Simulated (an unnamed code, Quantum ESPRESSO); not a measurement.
# Ba(100), 5 layers: capacitance across a vacuum gap, part 2 of 6

Aim: potential against charge for Ba(100), 5 layers facing a metal electrode, and the capacitance that follows.

Quantum ESPRESSO 7.5; plane-wave DFT, PBE, GBRV ultrasoft pseudopotentials; geometry by the unnamed code with PAW datasets.

So far. Step 2 (Geometry from the unnamed code):  Held were the atoms numbered 1, 2 and 3; the forces quoted are those on the free ones.

## (3) SCF with pw.x: charge -0.0756 e

ESM with bc3 puts vacuum below and a metal electrode at the cell's upper end, z = c/2, which holds the counter charge and sets the zero of potential. tot_charge counts missing electrons, so a negative value adds electrons. The energies and forces that the log prints for charged cells are not used here.

Level of this step: plane-wave DFT, PBE, GBRV ultrasoft pseudopotentials (Quantum ESPRESSO 7.5).

q0.in

```
&control
  prefix = 'q0'
  outdir = './out'
  pseudo_dir = './pseudo'
  calculation = 'scf'
  tprnfor = .true.
/
&system
  ibrav = 0
  nat = 5
  ntyp = 1
  ecutwfc = 40
  ecutrho = 200
  occupations = 'smearing'
  smearing = 'mv'
  degauss = 0.02
  assume_isolated = 'esm'
  esm_bc = 'bc3'
  tot_charge = -0.0756
/
&electrons
  conv_thr = 1e-08
  mixing_beta = 0.4
  electron_maxstep = 120
  mixing_mode = 'local-TF'
/
ATOMIC_SPECIES
  Ba  137.3270  ba_pbe_v1.uspp.F.UPF
CELL_PARAMETERS angstrom
  5.02000000000000 0.00000000000000 0.00000000000000
  0.00000000000000 5.02000000000000 0.00000000000000
  0.00000000000000 0.00000000000000 25.04000000000000
ATOMIC_POSITIONS crystal
  Ba  0.000000000000 0.000000000000 -0.141506077366
  Ba  0.500000000000 0.500000000000 -0.041266460766
  Ba  0.000000000000 0.000000000000 0.058973155834
  Ba  0.500000000000 0.500000000000 0.156875453567
  Ba  0.000000000000 0.000000000000 0.261314384075
K_POINTS automatic
  6 6 1 0 0 0
```

Started as:

```sh
$ OMP_NUM_THREADS=1 mpirun -n 4 pw.x -nk 2 -in q0.in > q0.out
```

The log of the run:

```text
Program PWSCF v.7.5 starts
[citation notice left out]

     Parallel version (MPI & OpenMP), running on       4 processor cores
     Number of MPI processes:                 4
     Threads/MPI process:                     1

     MPI processes distributed on     1 nodes
[...]
Current dimensions of program PWSCF are:
     Max number of different atomic species (ntypx) = 10
     Max number of k-points (npk) =  40000
     Max angular momentum in pseudopotentials (lmaxx) =  4
     Message from routine setup:
     using ibrav=0 with symmetry is DISCOURAGED, use correct ibrav instead

     K-points division:     npool     =       2
     R & G space division:  proc/nbgrp/npool/nimage =       2
     Subspace diagonalization in iterative solution of the eigenvalue problem:
     a serial algorithm will be used

     Parallelization info
     --------------------
     sticks:   dense  smooth     PW     G-vecs:    dense   smooth      PW
     Min         716     568    166               101744    72668   11308
     Max         717     569    167               101757    72683   11311
     Sum        1433    1137    333               203501   145351   22619

     Using Slab Decomposition

     bravais-lattice index     =            0
     lattice parameter (alat)  =       9.4864  a.u.
     unit-cell volume          =    4258.3206 (a.u.)^3
     number of atoms/cell      =            5
     number of atomic types    =            1
     number of electrons       =        50.08
     number of Kohn-Sham states=           30
     kinetic-energy cutoff     =      40.0000  Ry
     charge density cutoff     =     200.0000  Ry
     scf convergence threshold =      1.0E-08
     mixing beta               =       0.4000
     number of iterations used =            8  local-TF  mixing
     Exchange-correlation= SLA  PW   PBE  PBE
                           (   1   4   3   4   0   0   0)

     Effective Screening Medium Method
     =================================
     Boundary Conditions: Vacuum-Slab-Metal
     total charge in unit cell        =  -0.0756
     grid points for fit at edges     =        4

     celldm(1)=   9.486425  celldm(2)=   0.000000  celldm(3)=   0.000000
     celldm(4)=   0.000000  celldm(5)=   0.000000  celldm(6)=   0.000000

     crystal axes: (cart. coord. in units of alat)
               a(1) = (   1.000000   0.000000   0.000000 )
               a(2) = (   0.000000   1.000000   0.000000 )
               a(3) = (   0.000000   0.000000   4.988048 )

     reciprocal axes: (cart. coord. in units 2 pi/alat)
               b(1) = (  1.000000  0.000000  0.000000 )
               b(2) = (  0.000000  1.000000  0.000000 )
               b(3) = (  0.000000  0.000000  0.200479 )

     PseudoPot. # 1 for Ba read from file:
     ./pseudo/ba_pbe_v1.uspp.F.UPF
     Pseudo is Ultrasoft + core correction, Zval = 10.0
     Generated by new atomic code, or converted to UPF format
     Using radial grid of  907 points,  7 beta functions with:
                l(1) =   0
                l(2) =   0
                l(3) =   1
                l(4) =   1
                l(5) =   2
                l(6) =   2
                l(7) =   3
     Q(r) pseudized with  6 coefficients,  rinner =    1.700   1.700   1.700
                                                       1.700   1.700   1.700
                                                       1.700

     atomic species   valence    mass     pseudopotential
     Ba               10.00   137.32700     Ba( 1.00)

      8 Sym. Ops. (no inversion) found

   Cartesian axes

     site n.     atom                  positions (alat units)
         1        Ba     tau(   1) = (   0.0000000   0.0000000  -0.7058391  )
         2        Ba     tau(   2) = (   0.5000000   0.5000000  -0.2058391  )
         3        Ba     tau(   3) = (   0.0000000   0.0000000   0.2941609  )
         4        Ba     tau(   4) = (   0.5000000   0.5000000   0.7825023  )
         5        Ba     tau(   5) = (   0.0000000   0.0000000   1.3034486  )

     number of k points=    10  Marzari-Vanderbilt smearing, width (Ry)=  0.0200
                       cart. coord. in units 2pi/alat
        k(    1) = (   0.0000000   0.0000000   0.0000000), wk =   0.0555556
        k(    2) = (   0.0000000   0.1666667   0.0000000), wk =   0.2222222
        k(    3) = (   0.0000000   0.3333333   0.0000000), wk =   0.2222222
        k(    4) = (   0.0000000  -0.5000000   0.0000000), wk =   0.1111111
        k(    5) = (   0.1666667   0.1666667   0.0000000), wk =   0.2222222
        k(    6) = (   0.1666667   0.3333333   0.0000000), wk =   0.4444444
        k(    7) = (   0.1666667  -0.5000000   0.0000000), wk =   0.2222222
        k(    8) = (   0.3333333   0.3333333   0.0000000), wk =   0.2222222
        k(    9) = (   0.3333333  -0.5000000   0.0000000), wk =   0.2222222
        k(   10) = (  -0.5000000  -0.5000000   0.0000000), wk =   0.0555556

     Dense  grid:   203501 G-vectors     FFT dimensions: (  45,  45, 216)

     Smooth grid:   145351 G-vectors     FFT dimensions: (  40,  40, 192)

     Initial potential from superposition of free atoms

     starting charge      49.9250, renormalised to      50.0756

     negative rho (up, down):  4.778E-01 0.000E+00
     Starting wfcs are   65 randomized atomic wfcs

     Self-consistent Calculation

     iteration #  1     ecut=    40.00 Ry     beta= 0.40
     Davidson diagonalization with overlap
     ethr =  1.00E-02,  avg # of iterations =  1.0

     negative rho (up, down):  4.641E-01 0.000E+00

     total energy              =    -351.29209870 Ry
     estimated scf accuracy    <      10.62964786 Ry

     iteration #  2     ecut=    40.00 Ry     beta= 0.40
[...]
negative rho (up, down):  4.482E-01 0.000E+00

[...]
total energy              =    -351.19225116 Ry
     estimated scf accuracy    <       3.75416460 Ry

     iteration #  3     ecut=    40.00 Ry     beta= 0.40
[...]
negative rho (up, down):  4.293E-01 0.000E+00

[...]
total energy              =    -350.94149818 Ry
     estimated scf accuracy    <       1.43166033 Ry

     iteration #  4     ecut=    40.00 Ry     beta= 0.40
[...]
negative rho (up, down):  4.300E-01 0.000E+00

[...]
iteration #  8     ecut=    40.00 Ry     beta= 0.40
[...]
negative rho (up, down):  4.469E-01 0.000E+00

[...]
total energy              =    -353.50544365 Ry
     estimated scf accuracy    <      14.27335405 Ry

     iteration #  9     ecut=    40.00 Ry     beta= 0.40
[...]
c_bands:  1 eigenvalues not converged
[...]
negative rho (up, down):  4.546E-01 0.000E+00

[...]
total energy              =    -353.94823209 Ry
     estimated scf accuracy    <      16.74991375 Ry

     iteration # 10     ecut=    40.00 Ry     beta= 0.40
[...]
negative rho (up, down):  4.596E-01 0.000E+00

[...]
total energy              =    -354.35364970 Ry
     estimated scf accuracy    <      17.52807793 Ry

     iteration # 11     ecut=    40.00 Ry     beta= 0.40
[...]
negative rho (up, down):  4.622E-01 0.000E+00

[...]
total energy              =    -354.24996287 Ry
     estimated scf accuracy    <      18.46263894 Ry

     iteration # 12     ecut=    40.00 Ry     beta= 0.40
[...]
negative rho (up, down):  4.632E-01 0.000E+00

[...]
total energy              =    -355.55595722 Ry
     estimated scf accuracy    <      18.13096190 Ry

[... 63 further iterations ...]
     iteration # 76     ecut=    40.00 Ry     beta= 0.40
[...]
negative rho (up, down):  4.461E-01 0.000E+00

[...]
total energy              =    -351.33428027 Ry
     estimated scf accuracy    <       0.00000033 Ry

     iteration # 77     ecut=    40.00 Ry     beta= 0.40
[...]
c_bands:  2 eigenvalues not converged
     c_bands:  1 eigenvalues not converged
[...]
negative rho (up, down):  4.461E-01 0.000E+00

[...]
total energy              =    -351.33431114 Ry
     estimated scf accuracy    <       0.00000047 Ry

     iteration # 78     ecut=    40.00 Ry     beta= 0.40
[...]
negative rho (up, down):  4.461E-01 0.000E+00

[...]
total energy              =    -351.33436880 Ry
     estimated scf accuracy    <       0.00000009 Ry

     iteration # 79     ecut=    40.00 Ry     beta= 0.40
[...]
c_bands:  1 eigenvalues not converged
[...]
negative rho (up, down):  4.461E-01 0.000E+00

[...]
total energy              =    -351.33439188 Ry
     estimated scf accuracy    <       0.00000025 Ry

     iteration # 80     ecut=    40.00 Ry     beta= 0.40
[...]
negative rho (up, down):  4.461E-01 0.000E+00

[...]
total energy              =    -351.33440245 Ry
     estimated scf accuracy    <       0.00000008 Ry

     iteration # 81     ecut=    40.00 Ry     beta= 0.40
[...]
c_bands:  1 eigenvalues not converged
[...]
negative rho (up, down):  4.461E-01 0.000E+00

[...]
total energy              =    -351.33440888 Ry
     estimated scf accuracy    <       0.00000004 Ry

     iteration # 82     ecut=    40.00 Ry     beta= 0.40
[...]
c_bands:  1 eigenvalues not converged
[...]
negative rho (up, down):  4.461E-01 0.000E+00

[...]
total energy              =    -351.33440678 Ry
     estimated scf accuracy    <       0.00000002 Ry

     iteration # 83     ecut=    40.00 Ry     beta= 0.40
[...]
negative rho (up, down):  4.461E-01 0.000E+00

[...]
total energy              =    -351.33440430 Ry
     estimated scf accuracy    <       0.00000002 Ry

     iteration # 84     ecut=    40.00 Ry     beta= 0.40
[...]
negative rho (up, down):  4.461E-01 0.000E+00

[...]
total energy              =    -351.33440086 Ry
     estimated scf accuracy    <       0.00000002 Ry

     iteration # 85     ecut=    40.00 Ry     beta= 0.40
[...]
negative rho (up, down):  4.461E-01 0.000E+00

[...]
End of self-consistent calculation

          k = 0.0000 0.0000 0.0000 ( 18323 PWs)   bands (ev):

   -30.3299 -30.2847 -29.6221 -29.5848 -29.5580 -15.5145 -15.4849 -15.4195
   -15.4195 -15.3767 -15.3767 -14.8871 -14.8472 -14.8472 -14.8155 -14.7065
   -14.7065 -14.6574 -14.6108 -14.6108  -3.3148  -2.7741  -1.9956  -1.2962
    -1.1922  -1.1864  -0.8244  -0.4643  -0.2002  -0.0362

          k = 0.0000 0.1667 0.0000 ( 18239 PWs)   bands (ev):

   -30.3292 -30.2839 -29.6180 -29.5850 -29.5600 -15.5142 -15.4852 -15.4401
   -15.4165 -15.3980 -15.3731 -14.9027 -14.8890 -14.8316 -14.7770 -14.7424
   -14.7067 -14.6306 -14.6279 -14.6256  -3.0712  -2.5700  -1.8554  -1.2180
    -1.0916  -1.0166  -0.7138  -0.3797  -0.2035   0.0136

          k = 0.0000 0.3333 0.0000 ( 18207 PWs)   bands (ev):

   -30.3277 -30.2824 -29.6075 -29.5873 -29.5644 -15.5140 -15.4866 -15.4803
   -15.4392 -15.4106 -15.3659 -14.9563 -14.9130 -14.7893 -14.7715 -14.7583
   -14.7080 -14.6653 -14.6475 -14.6123  -2.4206  -2.0636  -1.6232  -1.2665
    -1.0519  -0.7043  -0.4230  -0.2468  -0.0492   0.1754

          k = 0.0000-0.5000 0.0000 ( 18084 PWs)   bands (ev):

   -30.3270 -30.2816 -29.5954 -29.5953 -29.5666 -15.5142 -15.5000 -15.4874
   -15.4592 -15.4076 -15.3622 -14.9772 -14.9300 -14.7837 -14.7542 -14.7425
   -14.7230 -14.6965 -14.6472 -14.6105  -1.6358  -1.6234  -1.6031  -1.5183
    -1.4495  -0.4970  -0.3956  -0.0710   0.0530   0.0750

          k = 0.1667 0.1667 0.0000 ( 18239 PWs)   bands (ev):

   -30.3285 -30.2832 -29.6144 -29.5853 -29.5614 -15.5128 -15.4842 -15.4375
   -15.4371 -15.3955 -15.3940 -14.8986 -14.8865 -14.8770 -14.7505 -14.7424
   -14.7231 -14.6631 -14.6225 -14.6157  -2.8408  -2.3599  -1.6787  -1.0578
    -0.9291  -0.8955  -0.6558  -0.2972  -0.2493  -0.0508

          k = 0.1667 0.3333 0.0000 ( 18176 PWs)   bands (ev):

   -30.3271 -30.2817 -29.6052 -29.5876 -29.5644 -15.5106 -15.4827 -15.4777
   -15.4365 -15.4316 -15.3881 -14.9496 -14.8999 -14.8600 -14.7603 -14.7467
   -14.7223 -14.6787 -14.6285 -14.6245  -2.2350  -1.8416  -1.3713  -1.0224
    -0.8752  -0.6900  -0.4135  -0.2685  -0.1653  -0.0706

[...]
the Fermi energy is    -0.7673 ev

!    total energy              =    -351.33441062 Ry
     estimated scf accuracy    <          8.9E-09 Ry
     smearing contrib. (-TS)   =      -0.00102604 Ry
     internal energy E=F+TS    =    -351.33338458 Ry

     The total energy is F=E-TS. E is the sum of the following terms:
     one-electron contribution =  -11910.25708035 Ry
     hartree contribution      =    5953.17165502 Ry
     xc contribution           =    -137.87785443 Ry
     ewald contribution        =    5743.62989518 Ry

     convergence has been achieved in  85 iterations

     negative rho (up, down):  4.461E-01 0.000E+00

     Forces acting on atoms (cartesian axes, Ry/au):

     atom    1 type  1   force =     0.00000000    0.00000000   -0.00338952
     atom    2 type  1   force =     0.00000000    0.00000000    0.00427482
     atom    3 type  1   force =     0.00000000    0.00000000   -0.00160601
     atom    4 type  1   force =     0.00000000    0.00000000   -0.00045773
     atom    5 type  1   force =     0.00000000    0.00000000    0.00065616

     Total force =     0.005743     Total SCF correction =     0.000252

[...]
=------------------------------------------------------------------------------=
   JOB DONE.
=------------------------------------------------------------------------------=
[...]
```

Read from the output:

| Item | Value |
| --- | --- |
| Fermi energy | -0.7673 eV |
| slope of the potential below | -0.007175 eV/Å |
| vacuum line at the lower end of the cell, over the Fermi level | 2.400 eV |
| slope of the potential above | -0.5308 eV/Å |
| vacuum line at the upper end of the cell, over the Fermi level | 0.7701 eV |

Electrostatic potential energy of an electron; zero at the Fermi level. Potential energy, planar mean against z:

| z (Å) | potential energy, planar mean (eV) |
| --- | --- |
| -12.5 | 2.40 |
| -12.0 | 2.40 |
| -11.5 | 2.40 |
| -11.0 | 2.39 |
| -10.5 | 2.39 |
| -10.0 | 2.39 |
| -9.5 | 2.38 |
| -9.0 | 2.38 |
| -8.5 | 2.38 |
| -8.0 | 2.37 |
| -7.5 | 2.35 |
| -7.0 | 2.32 |
| -6.5 | 2.25 |
| -6.0 | 2.09 |
| -5.5 | 1.75 |
| -5.0 | 1.03 |
| -4.5 | -0.709 |
| -4.0 | -3.03 |
| -3.5 | -3.73 |
| -3.0 | -2.92 |
| -2.5 | -1.02 |
| -2.0 | -1.04 |
| -1.5 | -2.72 |
| -1.0 | -3.24 |
| -0.5 | -2.54 |
| 0.0 | -0.819 |
| 0.5 | -1.02 |
| 1.0 | -2.78 |
| 1.5 | -3.39 |
| 2.0 | -2.72 |
| 2.5 | -1.05 |
| 3.0 | -1.29 |
| 3.5 | -2.88 |
| 4.0 | -3.22 |
| 4.5 | -2.30 |
| 5.0 | -0.547 |
| 5.5 | -0.845 |
| 6.0 | -2.88 |
| 6.5 | -3.78 |
| 7.0 | -3.07 |
| 7.5 | -0.719 |
| 8.0 | 1.08 |
| 8.5 | 1.80 |
| 9.0 | 2.07 |
| 9.5 | 2.10 |
| 10.0 | 1.98 |
| 10.5 | 1.79 |
| 11.0 | 1.56 |
| 11.5 | 1.31 |
| 12.0 | 1.05 |

The run needed 85 iterations to bring the estimated error under 1e-08 Ry.

Inside the slab this potential holds the local part of the pseudopotentials, which can be repulsive at the nuclei; only its value in the vacuum has a meaning of its own.

Gauss's law asks for a slope of 180.95 q/A = -0.543 eV/Å in the gap; the run gives -0.531.

(Continued in part 3 of 6.)

[Logs are printed without paths, hosts, clocks, repeated set-up lines and the standing remarks that a program may print on its own settings, such as how far it seeks lower states.]

[Hosts, paths, dates, database ids (printed as entryN), source tags and the programs' standing remarks are cut or masked in the printed files.]

[Maps of the electrostatic potential energy from the unnamed code leave out the sawtooth potential of an applied field or a dipole correction, so their vacuum need not be flat; planar profiles and work functions include it.]
